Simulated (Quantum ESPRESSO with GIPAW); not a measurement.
**ZnH4C4O4: NMR parameters from first principles**

Wanted: NMR shieldings for each site of ZnH4C4O4.

Main program and level: Quantum ESPRESSO with GIPAW 8.0dev (patched build); DFT, PBE, plane-wave PAW (pslibrary 1.0.0 recipes), scalar-relativistic, GIPAW; a patched development version of the program.

**1. Starting point**

The structure is monoclinic, space group C2 (No. 5). Conventional cell: a = 7.585 Å, b = 5.984 Å, c = 6.253 Å, α = 90.00°, β = 108.51°, γ = 90.00°. Nearest to Zn lie 4 O at 1.96 Å. O has 1 C at 1.28 Å and 1 Zn at 1.96 Å nearest. Nearest to O lie 1 C at 1.27 Å and 1 Zn at 1.96 Å. Nearest to C lie 2 O at 1.27 to 1.28 Å and 1 C at 1.51 Å. Nearest to C lie 2 H at 1.10 Å and 2 C at 1.51 to 1.52 Å. H has 1 C at 1.10 Å nearest. Farther neighbours and most contacts between anions are not listed.

The cell is an entry of the Crystallography Open Database; it need not be the form that is stable at ambient conditions.

This structure had its atoms relaxed beforehand (DFT, PBE, plane-wave PAW (pslibrary 1.0.0 recipes), Quantum ESPRESSO with GIPAW), starting from the database entry, since shieldings follow bond lengths closely.

**2. The SCF step**

The shielding is a linear response of the occupied states, which this run provides. It is converged far beyond what an energy needs, since the response uses the wavefunctions themselves. No empty states are asked for: the response is solved without them. The mesh has a spacing of 0.46 Å⁻¹ at most. The PAW files were made with ld1.x from the pslibrary 1.0.0 recipes, with GIPAW reconstruction switched on.

run_scf.py reads:

```python
from ase import Atoms
from ase.calculators.espresso import Espresso, EspressoProfile

atoms = Atoms(
    ['Zn', 'O', 'O', 'O', 'O', 'C', 'C', 'C', 'C', 'H', 'H', 'H', 'H'],
    cell=[
        [3.79250000, -2.99215000, 0.00000000],
        [3.79250000, 2.99215000, 0.00000000],
        [-1.98514094, 0.00000000, 5.92952143],
    ],
    scaled_positions=[
        [-0.00228119, 1.00228119, -0.00000000],
        [0.58047114, 0.99321749, 0.90518281],
        [0.00678251, 0.41952886, 0.09481719],
        [0.18665457, 0.79539938, 0.74651221],
        [0.20460062, 0.81334543, 0.25348779],
        [0.45073706, 0.80561534, 0.75657486],
        [0.19438466, 0.54926294, 0.24342514],
        [0.60648913, 0.58517889, 0.58760999],
        [0.41482111, 0.39351087, 0.41239001],
        [0.71071998, 0.70085070, 0.50857600],
        [0.29914930, 0.28928002, 0.49142400],
        [0.78590773, 0.45223662, 0.68543299],
        [0.54776338, 0.21409227, 0.31456701],
    ],
    pbc=True,
)
atoms.calc = Espresso(
    profile=EspressoProfile(command='mpirun -np 4 pw.x -nk 4', pseudo_dir='./'),
    pseudopotentials={
        'Zn': 'Zn.pbe-dn-kjpaw_psl.1.0.0-gipaw.UPF',
        'O': 'O.pbe-n-kjpaw_psl.1.0.0-gipaw.UPF',
        'C': 'C.pbe-n-kjpaw_psl.1.0.0-gipaw.UPF',
        'H': 'H.pbe-kjpaw_psl.1.0.0-gipaw.UPF',
    },
    input_data={
        'control': {'calculation': 'scf', 'prefix': 'x', 'outdir': './tmp/'},
        'system': {'ecutwfc': 55, 'ecutrho': 330, 'nbnd': 28},
        'electrons': {'conv_thr': 1.0e-10, 'mixing_beta': 0.7, 'electron_maxstep': 100},
    },
    kpts=(3, 3, 3),
    koffset=(0, 0, 0),
)
print('energy', atoms.get_potential_energy(), 'eV')
```

ASE writes espresso.pwi from it and starts pw.x, whose log goes to espresso.pwo.

Launch:

```bash
python run_scf.py
```

The program printed:

```text
Warning: card &CELL ignored
Warning: card &FCP ignored
Warning: card &RISM ignored

     using ibrav=0 with symmetry is DISCOURAGED, use correct ibrav instead

     bravais-lattice index     =            0
     lattice parameter (alat)  =       9.1288  a.u.
     unit-cell volume          =     908.1450 (a.u.)^3
     number of atoms/cell      =           13
     number of atomic types    =            4
     number of electrons       =        56.00
     number of Kohn-Sham states=           28
     kinetic-energy cutoff     =      55.0000  Ry
     charge density cutoff     =     330.0000  Ry
     scf convergence threshold =      1.0E-10
     mixing beta               =       0.7000
     number of iterations used =            8  plain     mixing
     Exchange-correlation= SLA-PW-PBX-PBC
                           (   1   4   3   4   0   0   0)
[...]
Zn               12.00    65.38000     Zn( 1.00)
     O                 6.00    15.99900     O ( 1.00)
     C                 4.00    12.01100     C ( 1.00)
     H                 1.00     1.00800     H ( 1.00)

      2 Sym. Ops. (no inversion) found
[...]
number of k points=    10
[...]
Dense  grid:    92011 G-vectors     FFT dimensions: (  54,  54,  72)

     Smooth grid:    50101 G-vectors     FFT dimensions: (  45,  45,  60)

     Check: negative core charge=   -0.000007

     Initial potential from superposition of free atoms

     starting charge      55.9961, renormalised to      56.0000
     Starting wfcs are   45 randomized atomic wfcs

     Self-consistent Calculation

     iteration #  1     ecut=    55.00 Ry     beta= 0.70
     Davidson diagonalization with overlap
     ethr =  1.00E-02,  avg # of iterations =  2.0

     total energy              =    -488.17742599 Ry
     estimated scf accuracy    <       1.60663580 Ry

     iteration #  2     ecut=    55.00 Ry     beta= 0.70
     Davidson diagonalization with overlap
     ethr =  2.87E-03,  avg # of iterations =  5.3

     total energy              =    -488.84735396 Ry
     estimated scf accuracy    <       0.37224310 Ry

     iteration #  3     ecut=    55.00 Ry     beta= 0.70
     Davidson diagonalization with overlap
     ethr =  6.65E-04,  avg # of iterations =  6.0

     total energy              =    -488.91013021 Ry
     estimated scf accuracy    <       0.14811680 Ry

[...]
total energy              =    -488.96619376 Ry
[...]
iteration # 20     ecut=    55.00 Ry     beta= 0.70
     Davidson diagonalization with overlap
     ethr =  4.39E-11,  avg # of iterations =  1.6

     total energy              =    -488.96619375 Ry
     estimated scf accuracy    <       0.00000002 Ry

     iteration # 21     ecut=    55.00 Ry     beta= 0.70
     Davidson diagonalization with overlap
     ethr =  4.26E-11,  avg # of iterations =  4.9

     End of self-consistent calculation
     [one-electron energies left out]

!    total energy              =    -488.96619376 Ry
     total all-electron energy =     -4503.807179 Ry
     estimated scf accuracy    <          7.2E-11 Ry

     The total energy is the sum of the following terms:
     one-electron contribution =    -236.68865293 Ry
     hartree contribution      =     152.66863090 Ry
     xc contribution           =     -98.51406028 Ry
     ewald contribution        =    -148.02086971 Ry
     one-center paw contrib.   =    -158.41124174 Ry

     convergence has been achieved in  21 iterations
[...]
JOB DONE.
```

Wall time 47 s (4 MPI ranks of Arm Neoverse V1, shared host); peak memory 0.79 GiB; 3.1 min of CPU time.

It converged in 21 cycles to an estimated accuracy of 7e-11 Ry, on 10 irreducible k-points.

(Continued in part 2 of 2.)

[Banner, clock, file and message-heading lines were taken out of the pw.x and gipaw.x logs.]

[Logs are printed without paths, hosts, clocks, repeated set-up lines and the standing remarks that a program may print on its own settings, such as how far it seeks lower states.]

[Hosts, paths, dates, database ids (printed as entryN), source tags and the programs' standing remarks are cut or masked in the printed files.]

[Where no reference line passes its bar on scatter, no shift is given, so a measured shift of this compound may stand uncompared.]
